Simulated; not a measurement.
# Pulling apart: C2, between Ag (111) faces with pyramids

Wanted: the geometry, energy and conductance at each step of a pull.

Main program and level: unnamed code; DFT PBE, plane waves, PAW; relaxation of a junction, electrodes held but for their tips, in the first sound run; inputs show where later runs differ.

## 1. Set-up

The cell holds 64 atoms: 62 Ag and 2 C. Cell: a = 8.803 Å, b = 8.803 Å, c = 26.678 Å, α = 90.0°, β = 90.0°, γ = 60.0°. Electrodes: Ag (111) 3x3 face with a four-atom pyramid; the apex atoms were set 5.449 Å apart. Regions: lower lead, 31 atoms (31 Ag); bridge, 2 atoms (2 C); upper lead, 31 atoms (31 Ag). The structure is stacked along c, and the current runs across the ab planes.

## 2. Relaxation of the scattering region, displacement 0 Å

The bridge and the electrodes' tips relax, while 54 atoms stay at the lead's spacing, so that the ends still repeat as a lead.

File input.yaml:

```yaml
crystal:
  lattice:
    - [8.8034794258, 0.0, 0.0]
    - [4.4017397129, 7.6240368244, 0.0]
    - [0.0, 0.0, 26.6775920478]
  atoms:
    - { symbol: Ag, position: [0.722222222, 0.722222222, 0.0] }
    - { symbol: Ag, position: [0.722222222, 0.055555556, 0.0] }
    - { symbol: Ag, position: [0.722222222, 0.388888889, 0.0] }
    - { symbol: Ag, position: [0.055555556, 0.722222222, 0.0] }
    - { symbol: Ag, position: [0.055555556, 0.055555556, 0.0] }
    - { symbol: Ag, position: [0.055555556, 0.388888889, 0.0] }
    - { symbol: Ag, position: [0.388888889, 0.722222222, 0.0] }
    - { symbol: Ag, position: [0.388888889, 0.055555556, 0.0] }
    - { symbol: Ag, position: [0.388888889, 0.388888889, 0.0] }
    - { symbol: Ag, position: [0.833333333, 0.833333333, 0.089813339] }
    - { symbol: Ag, position: [0.833333333, 0.166666667, 0.089813339] }
    - { symbol: Ag, position: [0.833333333, 0.5, 0.089813339] }
    - { symbol: Ag, position: [0.166666667, 0.833333333, 0.089813339] }
    - { symbol: Ag, position: [0.166666667, 0.166666667, 0.089813339] }
    - { symbol: Ag, position: [0.166666667, 0.5, 0.089813339] }
    - { symbol: Ag, position: [0.5, 0.833333333, 0.089813339] }
    - { symbol: Ag, position: [0.5, 0.166666667, 0.089813339] }
    - { symbol: Ag, position: [0.5, 0.5, 0.089813339] }
    - { symbol: Ag, position: [0.944444444, 0.944444444, 0.179626678] }
    - { symbol: Ag, position: [0.944444444, 0.277777778, 0.179626678] }
    - { symbol: Ag, position: [0.944444444, 0.611111111, 0.179626678] }
    - { symbol: Ag, position: [0.277777778, 0.944444444, 0.179626678] }
    - { symbol: Ag, position: [0.277777778, 0.277777778, 0.179626678] }
    - { symbol: Ag, position: [0.277777778, 0.611111111, 0.179626678] }
    - { symbol: Ag, position: [0.611111111, 0.944444444, 0.179626678] }
    - { symbol: Ag, position: [0.611111111, 0.277777778, 0.179626678] }
    - { symbol: Ag, position: [0.611111111, 0.611111111, 0.179626678] }
    - { symbol: Ag, position: [0.388888889, 0.388888889, 0.269440017] }
    - { symbol: Ag, position: [0.722222222, 0.388888889, 0.269440017] }
    - { symbol: Ag, position: [0.388888889, 0.722222222, 0.269440017] }
    - { symbol: Ag, position: [0.5, 0.5, 0.352966422] }
    - { symbol: C, position: [0.5, 0.5, 0.431665429] }
    - { symbol: C, position: [0.5, 0.5, 0.478521232] }
    - { symbol: Ag, position: [0.5, 0.5, 0.557220239] }
    - { symbol: Ag, position: [0.611111111, 0.611111111, 0.640746644] }
    - { symbol: Ag, position: [0.277777778, 0.611111111, 0.640746644] }
    - { symbol: Ag, position: [0.611111111, 0.277777778, 0.640746644] }
    - { symbol: Ag, position: [0.388888889, 0.388888889, 0.730559983] }
    - { symbol: Ag, position: [0.388888889, 0.722222222, 0.730559983] }
    - { symbol: Ag, position: [0.388888889, 0.055555556, 0.730559983] }
    - { symbol: Ag, position: [0.722222222, 0.388888889, 0.730559983] }
    - { symbol: Ag, position: [0.722222222, 0.722222222, 0.730559983] }
    - { symbol: Ag, position: [0.722222222, 0.055555556, 0.730559983] }
    - { symbol: Ag, position: [0.055555556, 0.388888889, 0.730559983] }
    - { symbol: Ag, position: [0.055555556, 0.722222222, 0.730559983] }
    - { symbol: Ag, position: [0.055555556, 0.055555556, 0.730559983] }
    - { symbol: Ag, position: [0.5, 0.5, 0.820373322] }
    - { symbol: Ag, position: [0.5, 0.833333333, 0.820373322] }
    - { symbol: Ag, position: [0.5, 0.166666667, 0.820373322] }
    - { symbol: Ag, position: [0.833333333, 0.5, 0.820373322] }
    - { symbol: Ag, position: [0.833333333, 0.833333333, 0.820373322] }
    - { symbol: Ag, position: [0.833333333, 0.166666667, 0.820373322] }
    - { symbol: Ag, position: [0.166666667, 0.5, 0.820373322] }
    - { symbol: Ag, position: [0.166666667, 0.833333333, 0.820373322] }
    - { symbol: Ag, position: [0.166666667, 0.166666667, 0.820373322] }
    - { symbol: Ag, position: [0.611111111, 0.611111111, 0.910186661] }
    - { symbol: Ag, position: [0.611111111, 0.944444444, 0.910186661] }
    - { symbol: Ag, position: [0.611111111, 0.277777778, 0.910186661] }
    - { symbol: Ag, position: [0.944444444, 0.611111111, 0.910186661] }
    - { symbol: Ag, position: [0.944444444, 0.944444444, 0.910186661] }
    - { symbol: Ag, position: [0.944444444, 0.277777778, 0.910186661] }
    - { symbol: Ag, position: [0.277777778, 0.611111111, 0.910186661] }
    - { symbol: Ag, position: [0.277777778, 0.944444444, 0.910186661] }
    - { symbol: Ag, position: [0.277777778, 0.277777778, 0.910186661] }
kpoints:
  mp_grid: { grid: [2, 2, 1] }
scf:
  occupations: { method: fermi_dirac, width: 0.1 }
hamiltonian:
  xc: pbe
relax:
  constraints:
    - { sites: [0, 1, 2, 3, 4, 5, 6, 7, 8, 9, 10, 11, 12, 13, 14, 15, 16, 17, 18, 19, 20, 21, 22, 23, 24, 25, 26, 37, 38, 39, 40, 41, 42, 43, 44, 45, 46, 47, 48, 49, 50, 51, 52, 53, 54, 55, 56, 57, 58, 59, 60, 61, 62, 63] }
  f_tol: 0.05
  max_steps: 45
```

Started as:

```bash
$ dft run input.yaml --threads 16 --pin off --max-ram 61440MiB --backend cuda --events-out ev --progress --plain --runs-dir out --max-vram 78GiB
```

Numbers of over 12 decimals in the logs are rounded to 6 here.

The log of the run:

```text
Engine: dft, aarch64-unknown-linux-gnu
Pseudopotentials: kind: paw
Pseudopotential: Ag, paw, valence charge 19, recommended cutoff 420 eV (normal), Ag.paw
Pseudopotential: C, paw, valence charge 4, recommended cutoff 420 eV (normal), C.paw
Functional definition: PBE
  parameter kappa = 0.804
  parameter beta = 0.066725
  exchange = pbe_x(kappa = kappa, mu = beta*pi^2/3)
  correlation = pbe_c(beta = beta)
[...]
Crystal: 64 atoms, lattice volume = 1790.548 Å³
Basis set: ecut = 420 eV, 34955 PW (Γ), exchange–correlation on 120×120×360 points (8 copies of the dense FFT grid, shifted against one another)
Bands: 712, of which v1, the nominal top of the filled ones, is band 593 counted from 1 (592 counted from 0)
Symmetry: 12 space group operations
Space group: P-3m1 (ITA 164), of the structure as read, at distance tolerance 1.2e-4 Å
k-points: 2 of 4
Non-local potential: Ag, projectors of the file, l = 0: 3, l = 1: 2, l = 2: 2, l = 3: 1
Non-local potential: C, projectors of the file, l = 0: 2, l = 1: 2, l = 2: 1
PAW form: soft (Blöchl's): semilocal exchange-correlation on the pseudo side does not see the compensation charge
PAW one-centre angular grid: Ag, 590 points (default); XC on 64 Gauss nodes
PAW one-centre angular grid: C, 110 points (default); XC on 64 Gauss nodes
Initial density: superposition of atomic densities (neutral atoms: chi_scale 0, normalization atom), corrected by the library's trained network
Initial wavefunctions: pseudopotential atomic-orbital guess
[...]
Functional: x = pbe(κ = 0.804, μ = 0.219515), c = pbe(β = 0.066725)
SCF iter   1: F=—  HF=-471101.208267 eV  |F-HF|=—  |Δ(HF+E_count)|=         —  Δρ=3.40e-3  dr2=1.60e0  ethr=1.77e-3  ⟨swp⟩=5.0  Hψ=4918  notcnv=0  defer=173
preconditioner: auto → LDOS  [metal: Δε(μ)=0.164 eV  Ē_g=9.394 eV  σ=0.100 eV  W_gap=0.35  n_scr=512 (ndim 8)  ℏωp=23.1 eV  f_vac=0.338  D(μ)=22.89/eV (n_scr^D=108)  β→1.0]
SCF iter   2: F=—  HF=-471102.874088 eV  |F-HF|=—  |Δ(HF+E_count)|=    1.67e0  Δρ=2.62e-2  dr2=1.11e2  ethr=1.35e-4  ⟨swp⟩=3.0  Hψ=2398  notcnv=0  defer=168
[...]
SCF iter  11: F=-471100.997523 eV  HF=-471100.997548 eV  |F-HF|=2.48e-5  |Δ(HF+E_count)|=   1.21e-5  Δρ=1.30e-5  dr2=2.57e-5  ethr=5.27e-9  ⟨swp⟩=3.0  Hψ=4044  notcnv=0
SCF 1 converged in 11 iterations: F = -471100.997523 eV  dr2 = 2.57e-5
  greatest PAW one-centre occupation: 1.000 electrons in one spin orbital (limit 2), on the Ag atom at site 30 (counted from 0), in its partial waves of l = 0
relax step   1: F+E_penalty+E_count = -471100.99752316 eV  Δ(F+E_penalty+E_count) = +0.000e0 eV  max|allowed force component| = 7.291e-1 eV/Å  Δτ_max = 0.0000 Å  (11 SCF iters, dr2 threshold 6.25e-5 eV, accepted)
[...]
iter 1 solved again at ethr=8.26e-6 eV; its pass at ethr=3.10e-3 eV (dr2=9.80e-2 eV) is discarded
SCF iter   1: F=—  HF=-471101.151912 eV  |F-HF|=—  |Δ(HF+E_count)|=         —  Δρ=1.91e-3  dr2=7.71e-2  ethr=8.26e-6  ⟨swp⟩=2.0  Hψ=5113  notcnv=0  defer=178
preconditioner: auto → LDOS  [metal: Δε(μ)=0.170 eV  Ē_g=9.444 eV  σ=0.100 eV  W_gap=0.35  n_scr=512 (ndim 8)  ℏωp=23.1 eV  f_vac=0.341  D(μ)=23.34/eV (n_scr^D=108)  β→1.0]
SCF iter   2: F=—  HF=-471101.175152 eV  |F-HF|=—  |Δ(HF+E_count)|=   2.32e-2  Δρ=2.42e-3  dr2=1.03e-1  ethr=6.50e-6  ⟨swp⟩=2.5  Hψ=2371  notcnv=0  defer=178
[...]
SCF iter   5: F=-471101.154885 eV  HF=-471101.154885 eV  |F-HF|=5.78e-7  |Δ(HF+E_count)|=   3.40e-5  Δρ=1.87e-5  dr2=7.65e-6  ethr=2.80e-9  ⟨swp⟩=3.0  Hψ=5776  notcnv=0
SCF 2 converged in 5 iterations: F = -471101.154885 eV  dr2 = 7.65e-6
relax step   2: F+E_penalty+E_count = -471101.15488452 eV  Δ(F+E_penalty+E_count) = -1.574e-1 eV  max|allowed force component| = 2.098e-1 eV/Å  Δτ_max = 0.1265 Å  (5 SCF iters, dr2 threshold 3.32e-5 eV, accepted)
[...]
SCF iter   1: F=—  HF=-471101.150928 eV  |F-HF|=—  |Δ(HF+E_count)|=         —  Δρ=5.30e-4  dr2=7.04e-3  ethr=3.84e-6  ⟨swp⟩=3.5  Hψ=3184  notcnv=0  defer=178
[...]
SCF iter   5: F=-471101.169781 eV  HF=-471101.169781 eV  |F-HF|=3.55e-7  |Δ(HF+E_count)|=   1.18e-6  Δρ=7.07e-6  dr2=8.46e-7  ethr=2.32e-10  ⟨swp⟩=4.0  Hψ=4391  notcnv=0
SCF 3 converged in 5 iterations: F = -471101.169781 eV  dr2 = 8.46e-7
[...]
relax step   3: F+E_penalty+E_count = -471101.16978056 eV  Δ(F+E_penalty+E_count) = -1.490e-2 eV  max|allowed force component| = 3.685e-2 eV/Å  Δτ_max = 0.0295 Å  (5 SCF iters, dr2 threshold 2.75e-6 eV, accepted)
[...]
SCF 4 converged in 3 iterations: F = -471101.169781 eV  dr2 = 8.64e-8
relax step   4: F+E_penalty+E_count = -471101.16978086 eV  Δ(F+E_penalty+E_count) = -3.002e-7 eV  max|allowed force component| = 3.685e-2 eV/Å  Δτ_max = 0.0000 Å  (3 SCF iters, accepted)
SCF converged after 3 iterations
[...]
- { symbol: Ag, position: [0.055556, 0.388889, 0.0] }
    - { symbol: Ag, position: [0.388889, 0.722222, 0.0] }
    - { symbol: Ag, position: [0.388889, 0.055556, 0.0] }
    - { symbol: Ag, position: [0.388888889, 0.388889, 0.0] }
    - { symbol: Ag, position: [0.833333, 0.833333, 0.089813] }
    - { symbol: Ag, position: [0.833333, 0.166666667, 0.089813] }
    - { symbol: Ag, position: [0.833333, 0.500000, 0.089813] }
    - { symbol: Ag, position: [0.166667, 0.833333, 0.089813] }
    - { symbol: Ag, position: [0.166667, 0.166667, 0.089813] }
    - { symbol: Ag, position: [0.166667, 0.500000, 0.089813] }
    - { symbol: Ag, position: [0.500000, 0.833333, 0.089813] }
    - { symbol: Ag, position: [0.500000, 0.166666667, 0.089813] }
    - { symbol: Ag, position: [0.500000, 0.500000, 0.089813] }
    - { symbol: Ag, position: [0.944444, 0.944444, 0.179627] }
    - { symbol: Ag, position: [0.944444, 0.277778, 0.179627] }
    - { symbol: Ag, position: [0.944444, 0.611111, 0.179627] }
    - { symbol: Ag, position: [0.277778, 0.944444, 0.179627] }
    - { symbol: Ag, position: [0.277777778, 0.277778, 0.179627] }
    - { symbol: Ag, position: [0.277777778, 0.611111, 0.179627] }
    - { symbol: Ag, position: [0.611111, 0.944444, 0.179627] }
    - { symbol: Ag, position: [0.611111111, 0.277778, 0.179627] }
    - { symbol: Ag, position: [0.611111, 0.611111, 0.179627] }
    - { symbol: Ag, position: [0.392203, 0.392203, 0.266328] }
    - { symbol: Ag, position: [0.715594, 0.392203, 0.266328] }
    - { symbol: Ag, position: [0.392203, 0.715594, 0.266328] }
    - { symbol: Ag, position: [0.500000, 0.500000, 0.354603] }
    - { symbol: C, position: [0.500000, 0.500000, 0.431610] }
    - { symbol: C, position: [0.500000, 0.500000, 0.478577] }
    - { symbol: Ag, position: [0.500000, 0.500000, 0.555584] }
    - { symbol: Ag, position: [0.607797, 0.607797, 0.643858] }
    - { symbol: Ag, position: [0.284406, 0.607797, 0.643858] }
    - { symbol: Ag, position: [0.607797, 0.284406, 0.643858] }
    - { symbol: Ag, position: [0.388888889, 0.388889, 0.730560] }
    - { symbol: Ag, position: [0.388889, 0.722222, 0.730560] }
    - { symbol: Ag, position: [0.388889, 0.055556, 0.730560] }
    - { symbol: Ag, position: [0.722222, 0.388889, 0.730560] }
    - { symbol: Ag, position: [0.722222, 0.722222, 0.730560] }
    - { symbol: Ag, position: [0.722222222, 0.055556, 0.730560] }
    - { symbol: Ag, position: [0.055556, 0.388889, 0.730560] }
    - { symbol: Ag, position: [0.055556, 0.722222, 0.730560] }
    - { symbol: Ag, position: [0.055556, 0.055556, 0.730560] }
    - { symbol: Ag, position: [0.500000, 0.500000, 0.820373] }
[...]
- { symbol: Ag, position: [0.166667, 0.500000, 0.820373] }
    - { symbol: Ag, position: [0.166667, 0.833333, 0.820373] }
    - { symbol: Ag, position: [0.166667, 0.166667, 0.820373] }
    - { symbol: Ag, position: [0.611111, 0.611111, 0.910187] }
    - { symbol: Ag, position: [0.611111, 0.944444, 0.910187] }
    - { symbol: Ag, position: [0.611111111, 0.277778, 0.910187] }
    - { symbol: Ag, position: [0.944444, 0.611111, 0.910187] }
    - { symbol: Ag, position: [0.944444, 0.944444, 0.910187] }
    - { symbol: Ag, position: [0.944444, 0.277778, 0.910187] }
    - { symbol: Ag, position: [0.277777778, 0.611111, 0.910187] }
    - { symbol: Ag, position: [0.277778, 0.944444, 0.910187] }
    - { symbol: Ag, position: [0.277777778, 0.277778, 0.910187] }
```

It took 4.4 s on 1 × NVIDIA GB200 with 16 threads of Arm Neoverse V2, shared host; peak memory 1.5 GiB; 10 s of CPU time.

Relaxation path:

| step | energy less that of the first step (eV) | largest force component (eV/Å) |
| --- | --- | --- |
| 1 | 0.0000 | 0.7291 |
| 2 | -0.1574 | 0.2098 |
| 3 | -0.1723 | 0.0369 |
| 4 | -0.1723 | 0.0368 |

The run keeps the 12 symmetry operations that it works with, so distortions that break them were not tested.

The atoms that moved most (Å):

| atom | dx | dy | dz | length |
| --- | --- | --- | --- | --- |
| Ag35 | -0.044 | -0.025 | 0.083 | 0.097 |
| Ag37 | 0.000 | 0.051 | 0.083 | 0.097 |
| Ag36 | 0.044 | -0.025 | 0.083 | 0.097 |
| Ag29 | -0.044 | 0.025 | -0.083 | 0.097 |
| Ag28 | 0.044 | 0.025 | -0.083 | 0.097 |
| Ag30 | 0.000 | -0.051 | -0.083 | 0.097 |
| Ag31 | 0.000 | 0.000 | 0.044 | 0.044 |
| Ag34 | 0.000 | 0.000 | -0.044 | 0.044 |

This step gave:

- energy at zero smearing: -471100.7825 eV

The largest force component on a free atom ends at 0.037 eV/Å, under the limit of 0.05. The apex atoms end 5.36 Å apart, and their nearest bridge atoms lie at 2.05 Å (Ag–C) and 2.05 Å (Ag–C).

[end of part 1 of 6]

[Logs are printed without paths, hosts, clocks, repeated set-up lines and the standing remarks that a program may print on its own settings, such as how far it seeks lower states.]

[Hosts, paths, dates, database ids (printed as entryN), source tags and the programs' standing remarks are cut or masked in the printed files.]
